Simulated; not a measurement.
**CuF (model cell, started as NiAs type): phonon inputs changed**

Which inputs matter for the phonons of CuF (model cell, started as NiAs type), and which break the run?

Program: an electronic-structure code. Level of theory: DFT PBEsol, scalar-relativistic, plane waves, PAW. Results are calculated unless marked as measured.

The structure was built from a prototype and need not be the compound's stable phase.

### 1. Starting point

It takes space group P6_3/mmc (No. 194, hexagonal). The conventional cell has a = 2.722 Å, b = 2.722 Å, c = 6.470 Å, α = 90.00°, β = 90.00°, γ = 120.00°. Nearest to Cu lie 6 F at 2.26 Å. F has 6 Cu at 2.26 Å nearest. Farther neighbours and most contacts between anions are not listed.

### 2. Modes at Γ

The cell comes from relaxations at this level that are not shown. The zone centre comes first: it holds the modes that light can see, as far as symmetry allows. No field response is asked, since the mesh shows no gap.

File input.yaml:

```yaml
crystal:
  lattice:
    - [2.7224252891, 2.7281e-06, 0.0]
    - [-1.3612150072, 2.3576880962, 0.0]
    - [0.0, 0.0, 6.4699573338]
  atoms:
    - { symbol: Cu, position: [0.0, 0.0, 0.0] }
    - { symbol: Cu, position: [0.0, 0.0, 0.5] }
    - { symbol: F, position: [0.3333333333, 0.6666666667, 0.25] }
    - { symbol: F, position: [0.6666666667, 0.3333333333, 0.75] }
kpoints:
  mp_grid: { grid: [15, 15, 8] }
hamiltonian:
  xc: pbesol
scf:
  occupations: { method: methfessel_paxton, width: 0.2 }
output:
  eigenvalues: true
phonons:
  method: dfpt
```

Launch:

```sh
$ dft run input.yaml --threads 4 --pin off --max-ram 7168MiB --backend cpu --events-out ev --progress --plain --runs-dir out
```

Numbers of over 12 decimals in the logs are rounded to 6 here.

The log of the run:

```text
Engine: dft, aarch64-unknown-linux-gnu
Pseudopotentials: kind: paw
Pseudopotential: Cu, paw, valence charge 19, recommended cutoff 420 eV (normal), Cu.paw
Pseudopotential: F, paw, valence charge 7, recommended cutoff 420 eV (normal), F.paw
Functional definition: PBEsol
  exchange = pbesol_x
  correlation = pbesol_c
Crystal: 4 atoms, lattice volume = 41.528 Å³
Basis set: ecut = 420 eV, 843 PW (Γ), exchange–correlation on 40×40×96 points (8 copies of the dense FFT grid, shifted against one another)
Bands: 32, of which v1, the nominal top of the filled ones, is band 26 counted from 1 (25 counted from 0)
Symmetry: 24 space group operations
k-points: 488 of 1800 (irreducible under 2 space group operations, time reversal used)
Non-local potential: Cu, projectors of the file, l = 0: 3, l = 1: 2, l = 2: 3, l = 3: 1
Non-local potential: F, projectors of the file, l = 0: 2, l = 1: 2, l = 2: 1
PAW form: soft (Blöchl's): semilocal exchange-correlation on the pseudo side does not see the compensation charge
PAW frozen core: Cu, regenerated for the run's functional, and the local potential with it (the file was generated under x = pbe(κ = 0.804, μ = 0.219515), c = pbe(β = 0.066725))
PAW frozen core: F, regenerated for the run's functional, and the local potential with it (the file was generated under x = pbe(κ = 0.804, μ = 0.219515), c = pbe(β = 0.066725))
PAW one-centre angular grid: Cu, 590 points (default); XC on 64 Gauss nodes
PAW one-centre angular grid: F, 110 points (default); XC on 64 Gauss nodes
Initial density: superposition of atomic densities (neutral atoms: chi_scale 0, normalization atom), corrected by the library's trained network
Initial wavefunctions: pseudopotential atomic-orbital guess
Functional: x = pbesol(κ = 0.804, μ = 0.123457), c = pbesol(β = 0.046)
SCF iter   1: F=—  HF=-14775.866109 eV  |F-HF|=—  |Δ(HF+E_count)|=         —  Δρ=2.29e-2  dr2=1.38e-1  ethr=1.77e-3  ⟨swp⟩=4.4  Hψ=52921  notcnv=0
preconditioner: auto → LDOS  [metal: Δε(μ)=0.120 eV  Ē_g=13.175 eV  σ=0.200 eV  W_gap=0.43  n_scr=10 (ndim 8)  ℏωp=34.6 eV  f_vac=0.011  D(μ)=2.11/eV (n_scr^D=24)  β→1.0]
SCF iter   2: F=—  HF=-14775.984148 eV  |F-HF|=—  |Δ(HF+E_count)|=   1.18e-1  S|Δr|=    0.00e0  Δρ=4.92e-2  dr2=5.30e-1  ethr=2.66e-4  ⟨swp⟩=2.0  Hψ=34366  notcnv=0  defer=770  recentre
preconditioner: auto → Kerker (q_TF=auto, 2.832 Å⁻¹)  [metal: Δε(μ)=0.047 eV  Ē_g=13.521 eV  σ=0.200 eV  W_gap=0.20  n_scr=10 (ndim 8)  ℏωp=34.6 eV  f_vac=0.006  D(μ)=1.86/eV (n_scr^D=22)  β→0.5]
SCF iter   3: F=—  HF=-14775.828042 eV  |F-HF|=—  |Δ(HF+E_count)|=   1.56e-1  S|Δr|=    0.00e0  Δρ=5.04e-3  dr2=5.71e-3  ethr=2.66e-4  ⟨swp⟩=2.0  Hψ=29692  notcnv=0  defer=770
SCF iter   4: F=—  HF=-14775.826189 eV  |F-HF|=—  |Δ(HF+E_count)|=   1.85e-3  S|Δr|=    0.00e0  Δρ=1.62e-3  dr2=8.91e-4  ethr=1.10e-5  ⟨swp⟩=2.0  Hψ=24912  notcnv=0  defer=214
SCF iter   5: F=—  HF=-14775.825969 eV  |F-HF|=—  |Δ(HF+E_count)|=   2.20e-4  S|Δr|=    0.00e0  Δρ=5.77e-4  dr2=9.57e-5  ethr=1.71e-6  ⟨swp⟩=2.0  Hψ=20861  notcnv=0  defer=214
SCF iter   6: F=—  HF=-14775.825951 eV  |F-HF|=—  |Δ(HF+E_count)|=   1.79e-5  S|Δr|=    0.00e0  Δρ=1.68e-4  dr2=8.19e-6  ethr=1.84e-7  ⟨swp⟩=2.1  Hψ=23598  notcnv=0  defer=214
SCF iter   7: F=—  HF=-14775.825953 eV  |F-HF|=—  |Δ(HF+E_count)|=   2.47e-6  S|Δr|=    0.00e0  Δρ=9.28e-5  dr2=4.06e-6  ethr=1.57e-8  ⟨swp⟩=1.0  Hψ=14846  notcnv=0  defer=214
SCF iter   8: F=—  HF=-14775.825955 eV  |F-HF|=—  |Δ(HF+E_count)|=   1.49e-6  S|Δr|=    0.00e0  Δρ=1.63e-5  dr2=1.22e-7  ethr=7.81e-9  ⟨swp⟩=1.9  Hψ=21245  notcnv=0  defer=214
SCF iter   9: F=—  HF=-14775.825955 eV  |F-HF|=—  |Δ(HF+E_count)|=   2.94e-8  S|Δr|=    0.00e0  Δρ=3.80e-6  dr2=5.08e-9  ethr=2.35e-10  ⟨swp⟩=2.0  Hψ=23657  notcnv=0  defer=214
SCF iter  10: F=—  HF=-14775.825955 eV  |F-HF|=—  |Δ(HF+E_count)|=   2.42e-9  S|Δr|=    0.00e0  Δρ=7.02e-7  dr2=1.27e-10  ethr=9.76e-12  ⟨swp⟩=2.0  Hψ=19123  notcnv=0  defer=214
SCF iter  11: F=-14775.825955 eV  HF=-14775.825955 eV  |F-HF|=7.28e-12  |Δ(HF+E_count)|=  6.55e-11  S|Δr|=    0.00e0  Δρ=1.70e-7  dr2=5.84e-12  ethr=1.00e-12  ⟨swp⟩=8.0  Hψ=79433  notcnv=0
SCF 1 converged in 11 iterations: F = -14775.825955 eV  dr2 = 5.84e-12
  greatest PAW one-centre occupation: 1.000 electrons in one spin orbital (limit 2), on the Cu atom at site 1 (counted from 0), in its partial waves of l = 0
DFPT response loops at Γ: preconditioner auto → Kerker (q_TF=auto, 2.832 Å⁻¹) (partly filled bands, converged f_vac=0.010); β = 1.00, the filter's whole step (`scf.mixing.beta` (0.50) is not read by the response loops under this deck's `scf.mixing.preconditioner`; to damp them name `kerker` or `kerker_dos`, under which they read `scf.mixing.beta`, and type it under 1.00, their step now; both keys bind the ground state too); Broyden in place of MSR1
SCF converged after 11 iterations
Stability not checked: this state was not tested for a lower state beside it, because cold or Methfessel-Paxton smearing, or corrected tetrahedra, fill the levels in a way that the test cannot read (fill_not_monotonic; see scf.lower_state_search)
Free energy (F): -14775.825955 eV
Harris-Foulkes:  -14775.825955 eV  (|F-HF|=7.28e-12)
Internal energy: -14775.838061 eV  (E = F + TS)
E sigma→0 (E₀):  -14775.828981 eV
Entropy (-TS):   0.012106 eV (3.026 meV/atom)
Fermi energy:    11.190947 eV
--- Per-component energies (eV) ---
  E_band       = -862.880740
  E_kinetic    = 1010.958183
  E_local      = -9909.111411  (includes V_loc(G=0)·N_el)
  E_nonlocal   = 968.359616
  E_hartree    = 4289.785227
  E_xc         = -328.955457
  E_vxc        = -425.300996  (∫ρ·V_xc dr)
  E_paw        = -3670.579878  (= ΣΔE_a)
  E_vpaw       = -1087.361314  (= ΣTr[D̂ρ^β])
  E_aug_tail   = 0.004690  (compensation charges beyond the density's cutoff)
  E_ewald      = -7136.796320
  E_core_change = 0.497290  (= ΣΔE_core)
  E_smearing   = 0.012106  (= −TS)
  E_closure    = 0.000000  (closes the sum)
  Σ components = -14775.825955   (vs F -14775.825955, Δ=0.00e0)
--- Band table (eV; the first three rows and the last of 488) ---
  k-point 0: bands = [... 22 lower, 10.4222, 10.5073, 10.5073, 10.7980, 10.7980, 14.3661, 16.6026, 23.7402, ... 2 higher]
  k-point 1: bands = [... 22 lower, 10.4970, 10.5139, 10.5139, 10.7838, 10.7838, 14.0120, 16.9830, 23.0394, ... 2 higher]
  k-point 2: bands = [... 22 lower, 10.5349, 10.5349, 10.7350, 10.7439, 10.7439, 13.2908, 17.7881, 21.9397, ... 2 higher]
  k-point 487: bands = [... 22 lower, 10.6552, 10.7736, 10.8027, 11.0179, 14.4490, 15.4000, 20.6826, 20.7427, ... 2 higher]
--- Phonons (Γ-DFPT): 4 representative perturbations + reference, on 488 of 1800 k-points (Σ response iterations 15) ---
  k mesh reduced under 2 symmetry operations, with k and −k counted as one. Each operation leaves every solved perturbation unchanged. A smaller set is not used because it would not reduce the number of displacements times k-points to solve
  ASR residual: 6.627e-5 → 0.000e0 eV/Å²; symmetrization residual: 1.798e-4 eV/Å²
  ASR residual per site (eV/Å²): 6.63e-5 6.63e-5 3.52e-5 3.52e-5
  Γ frequencies (cm⁻¹): -140.65 -140.65 -77.63 -77.63 -43.44 -43.44 0.00 0.00 0.00 223.15 229.57 234.08
  non-analytic LO–TO correction: not included (Born effective charges unavailable; polar crystals: no LO–TO splitting at Γ)
```

Wall time 74 s (4 threads of Arm Neoverse V2, shared host); peak memory 2.1 GiB; 4.6 min of CPU time.

Reading the cycles: dr2 is the Hartree energy of the density residual (eV), the measure of convergence; HF is the Harris–Foulkes estimate of the energy, which meets the free energy F at convergence.

This run has no spin polarisation, although Cu can carry a moment.

This step gave:

| Item | Value |
| --- | --- |
| volume per atom | 10.38 Å³ |
| gap on the k-mesh | 0 eV |
| sum-rule residual before enforcement | 6.63e-5 eV/Å² |
| point group | 6/mmm |
| highest optical mode at the zone centre (no LO-TO term) | 234.1 cm⁻¹ |
| lowest optical zone-centre mode | -140.7 cm⁻¹ |

Patterns of degenerate modes are one choice out of their space. Modes at Γ, with each element's share of the kinetic energy (negative means imaginary):

```
mode  frequency (cm⁻¹)  symmetry  Cu %  F %
   1            -140.7       E2g     0  100
   2            -140.7       E2g     0  100
   3             -77.6       E1u    23   77
   4             -77.6       E1u    23   77
   5             -43.4       E2u   100    0
   6             -43.4       E2u   100    0
   7               0.0  acoustic    77   23
   8               0.0  acoustic    77   23
   9               0.0  acoustic    77   23
  10             223.2       A2u    23   77
  11             229.6       B1g     0  100
  12             234.1       B2u   100    0
```

Displacements in mode 2 (-140.7 cm⁻¹), the largest set to 1:
```
Cu1  0.00  0.00  0.00
Cu2  0.00  0.00  0.00
F3   0.16  1.00  0.00
F4  -0.16 -1.00  0.00
```

Displacements in mode 3 (-77.6 cm⁻¹), the largest set to 1:
```
Cu1  0.06 -0.30  0.00
Cu2  0.06 -0.30  0.00
F3  -0.19  1.00  0.00
F4  -0.19  1.00  0.00
```

Before it was imposed, the acoustic sum rule was missed by 6.6e-5 eV/Å². Small misses are needed for a sound result but don't prove that mesh and cutoff are converged. The lowest optical mode is imaginary, 140.7i cm⁻¹, so the energy falls along it.

### 3. Response at finite wavevector

Stability and thermal properties need the whole zone. Linear response on a 3×3×2 q mesh gives force constants as far as a supercell of that size would.

Changes to input.yaml since step 2:

```diff
@@ -20 +20,9 @@
   method: dfpt
+  qmesh: [3, 3, 2]
+  temperatures: { t_max: 1000, t_step: 50 }
+  qpath:
+    path:
+      - [[0.0, 0.0, 0.0], [0.5, 0.0, 0.0], [0.33333333, 0.33333333, 0.0], [0.0, 0.0, 0.0], [0.0, 0.0, 0.5], [0.5, 0.0, 0.5], [0.33333333, 0.33333333, 0.5], [0.0, 0.0, 0.5]]
+      - [[0.5, 0.0, 0.5], [0.5, 0.0, 0.0]]
+      - [[0.33333333, 0.33333333, 0.5], [0.33333333, 0.33333333, 0.0]]
+    npoints: 10
```

The log of the run:

```text
Warning: phonons: the dynamical matrix that this run interpolates holds no multipole term above the dipole-dipole one, and a site of this crystal is no centre of inversion, so its interpolated transverse optical and acoustic branches and sound speeds can stay off near Gamma, and the density of states and the thermodynamics with them. What a run solves at a wave vector of phonons.qpoints, Gamma apart, where the deck admits one, is free of this, and under fd what a larger phonons.supercell samples
[...]
Crystal: 4 atoms, lattice volume = 41.528 Å³
Basis set: ecut = 420 eV, 843 PW (Γ), exchange–correlation on 40×40×96 points (8 copies of the dense FFT grid, shifted against one another)
Bands: 32, of which v1, the nominal top of the filled ones, is band 26 counted from 1 (25 counted from 0)
Symmetry: 24 space group operations
k-points: 135 of 1800
[...]
SCF iter   1: F=—  HF=-14775.866106 eV  |F-HF|=—  |Δ(HF+E_count)|=         —  Δρ=2.29e-2  dr2=1.38e-1  ethr=1.77e-3  ⟨swp⟩=4.4  Hψ=14667  notcnv=0
[...]
SCF iter  11: F=-14775.825955 eV  HF=-14775.825955 eV  |F-HF|=3.64e-12  |Δ(HF+E_count)|=  6.00e-11  S|Δr|=    0.00e0  Δρ=1.70e-7  dr2=5.82e-12  ethr=1.00e-12  ⟨swp⟩=7.9  Hψ=21956  notcnv=0
SCF 1 converged in 11 iterations: F = -14775.825955 eV  dr2 = 5.82e-12
[...]
iter 1 solved again at ethr=2.69e-9 eV; its pass at ethr=3.10e-3 eV (dr2=1.40e-6 eV) is discarded
[...]
SCF iter   2: F=-14775.825955 eV  HF=-14775.825955 eV  |F-HF|=3.64e-12  |Δ(HF+E_count)|=   4.04e-7  S|Δr|=    0.00e0  Δρ=1.60e-7  dr2=5.71e-12  ethr=1.00e-12  ⟨swp⟩=4.0  Hψ=19162  notcnv=0
SCF 2 converged in 2 iterations: F = -14775.825955 eV  dr2 = 5.71e-12
phonons: the bands overlap, so this run is a metal and interpolates without the dipole-dipole term. If the crystal is really an insulator or semiconductor, its LO-TO splitting is missing
NSCF: frozen V_eff on 135 k-points
WARN: eigensolver did not converge (k=2): 1 band(s) unlocked after 20 sweeps at ethr=1.48e-12 eV (storage-precision floor; scheduled 1.00e-12 eV) (lowest unlocked band 31, counted from 0; max residual 4.12e-6 eV among the unlocked bands, 4.12e-6 eV over every band; other slots of this pass that fall short are told together in one closing line; warning suppressed until the next SCF loop or pass starts)
WARN: eigensolver did not converge in 3 slots of this pass, the one above among them; of largest residual over every band (k=3): 1 band(s) unlocked (lowest unlocked band 31, counted from 0; max residual 5.93e-3 eV among the unlocked bands, 5.93e-3 eV over every band); of lowest unlocked band (k=2): band 31
[...]
DFPT response loops at q = (0, 0, 0) (fractional): preconditioner auto → Kerker (q_TF=auto, 2.832 Å⁻¹) (partly filled bands, converged f_vac=0.010); β = 1.00, the filter's whole step (`scf.mixing.beta` (0.50) is not read by the response loops under this deck's `scf.mixing.preconditioner`; to damp them name `kerker` or `kerker_dos`, under which they read `scf.mixing.beta`, and type it under 1.00, their step now; both keys bind the ground state too); Broyden in place of MSR1
[...]
phonons.qmesh, q = [0.0000, 0.3333, 0.0000]: its response loops start from zero, take more passes and end by a threshold: the memory limit or budget leaves too little room for the subspace of the ground state's own states beside the solves, or none could be made (phonons.method)
[...]
SCF converged after 11 iterations
[...]
Free energy (F): -14775.825955 eV
[...]
Internal energy: -14775.838060 eV  (E = F + TS)
E sigma→0 (E₀):  -14775.828981 eV
Entropy (-TS):   0.012106 eV (3.026 meV/atom)
Fermi energy:    11.190947 eV
[...]
--- Band table (eV; the first three rows and the last of 135) ---
  k-point 0: bands = [... 22 lower, 10.4222, 10.5073, 10.5073, 10.7980, 10.7980, 14.3661, 16.6026, 23.7402, ... 2 higher]
  k-point 1: bands = [... 22 lower, 10.4970, 10.5139, 10.5139, 10.7838, 10.7838, 14.0120, 16.9830, 23.0394, ... 2 higher]
  k-point 2: bands = [... 22 lower, 10.5349, 10.5349, 10.7350, 10.7439, 10.7439, 13.2908, 17.7881, 21.9397, ... 2 higher]
  k-point 134: bands = [... 22 lower, 10.5758, 10.5758, 11.1631, 11.1631, 17.7938, 17.7938, 18.6983, 18.6983, ... 2 higher]
--- Phonons (Γ-DFPT): 4 representative perturbations + reference (Σ response iterations 13) ---
  ASR residual: 5.884e-5 → 0.000e0 eV/Å²; symmetrization residual: 1.105e-6 eV/Å²
  ASR residual per site (eV/Å²): 5.88e-5 5.88e-5 2.89e-5 2.89e-5
[...]
--- Phonons (arbitrary-q DFPT): 6 irreducible q on the 3×3×2 mesh ---
  q = [0.0000, 0.0000, 0.0000] (star 1, of the zone-centre solve; hermiticity 2.02e-7, symmetrization 7.13e-8): -140.66 -140.66 -77.65 -77.65 -43.44 -43.44 -0.00 0.00 0.00 223.15 229.57 234.08
  q = [0.0000, 0.0000, -0.5000] (star 1, 4 solved perturbations in 1793 linear systems a pass and spin channel, the states on 901 of 1800 k-point pairs; hermiticity 6.60e-7, symmetrization 5.95e-8): -118.12 -118.12 -118.12 -118.12 -36.85 -36.85 -36.85 -36.85 145.35 145.35 232.65 232.65
[...]
sum rule: each row above includes the acoustic sum rule's correction from the zone centre's row sums; it moved no ω² by more than (0.64 cm⁻¹)²
  mesh force constants: q→R imaginary residual 0.00e0; ASR residual 5.884e-5 → 0.000e0 eV/Å²; symmetrization residual 2.220e-15 eV/Å²
  interpolated dispersion: 93 rows × 12 modes
  density of states and harmonic sums: on the 27×27×10 q-mesh, interpolated from the force constants of a 3×3×2 supercell (no non-analytic term)
  largest difference from the sums on the solved wave vectors: F 5.95e-2 eV, S 7.90e-5 and C_V 2.25e-5 eV/K
  zero-point energy: 0.083911 eV/cell   skipped modes (ω ≤ 0): 1352, of them read as no rigid motion or as one in doubt: 1349 (2.829e0 modes/cell left out, lowest -140.66 cm⁻¹)   left out of the sums: 2.36e-1 of the cell's modes: C_V's classical limit lies that fraction below 3 k_B per atom; for a crystal, a wire or a layer, F and S can be off by more, and a phonons.interpolated_qmesh denser along its periods is the remedy for the sampling
```

The job ended after 26 min (4 threads; peak memory 4.4 GiB).

Numbers from this step:

| Quantity | Value |
| --- | --- |
| sum-rule residual before enforcement | 5.88e-5 eV/Å² |
| lowest frequency on the path | -140.7 cm⁻¹ |
| highest frequency on the path or at a solved wavevector | 314.5 cm⁻¹ |
| lowest mode on the q mesh (acoustic modes at Γ apart) | -140.7 cm⁻¹ |

Frequencies (cm⁻¹) solved at each irreducible wavevector; negative means imaginary. Frequencies by wavevector, by row:

```
q in reciprocal lattice units  star  mode 1  mode 2  mode 3  mode 4  mode 10  mode 11  mode 12
                        0 0 0     1  -140.7  -140.7   -77.7   -77.7    223.2    229.6    234.1
                     0 0 -0.5     1  -118.1  -118.1  -118.1  -118.1    145.3    232.7    232.7
                   0 0.3333 0     6   -98.6   -96.7   -90.6    50.6      209    247.2    265.7
                0 0.3333 -0.5     6   -81.2   -81.2    47.5    47.5    177.2    259.8    259.8
              0.3333 0.3333 0     2    -131    -131    64.1     107    221.7    256.4      267
           0.3333 0.3333 -0.5     2  -138.4  -138.4      88      88    234.6    261.7    261.7
```

Symmetry leaves 6 wavevectors to solve. The lowest mode among them, the acoustic zeros apart, lies at Γ and is imaginary, 140.7i cm⁻¹, so the energy falls along it.

### 4. Test: finite displacements in a 5×5×3 supercell

The change under test: finite displacements in a 5×5×3 supercell. Against the base run the input also has a cap on SCF iterations.

Changes to input.yaml since step 3:

```diff
@@ -16,2 +16,3 @@
   occupations: { method: methfessel_paxton, width: 0.2 }
+  max_iter: 90
 output:
@@ -19,4 +20,4 @@
 phonons:
-  method: dfpt
-  qmesh: [3, 3, 2]
+  method: fd
+  supercell: [5, 5, 3]
   temperatures: { t_max: 1000, t_step: 50 }
```

The log of the run:

```text
Error: invalid value for `phonons.supercell`: axis 2: the count 3 must divide kpoints.mp_grid.grid dimension 8 — the displaced supercells solve the k-mesh folded onto them, whose points must be the deck's own; the next dimension that the batch's repeats divide is 9
```

Run time: 0.03 s. Hardware: 4 threads; peak memory 0.029 GiB.

The program refused the input before any cycle.

The program's message: “Error: invalid value for `phonons.supercell`: axis 2: the count 3 must divide kpoints.mp_grid.grid dimension 8 — the displaced supercells solve the k-mesh folded onto them, whose points must be the de …”

The fault put into the input: a supercell that doesn't divide the k mesh.

[end of part 1 of 2]

[Logs are printed without paths, hosts, clocks, repeated set-up lines and the standing remarks that a program may print on its own settings, such as how far it seeks lower states.]

[Hosts, paths, dates, database ids (printed as entryN), source tags and the programs' standing remarks are cut or masked in the printed files.]
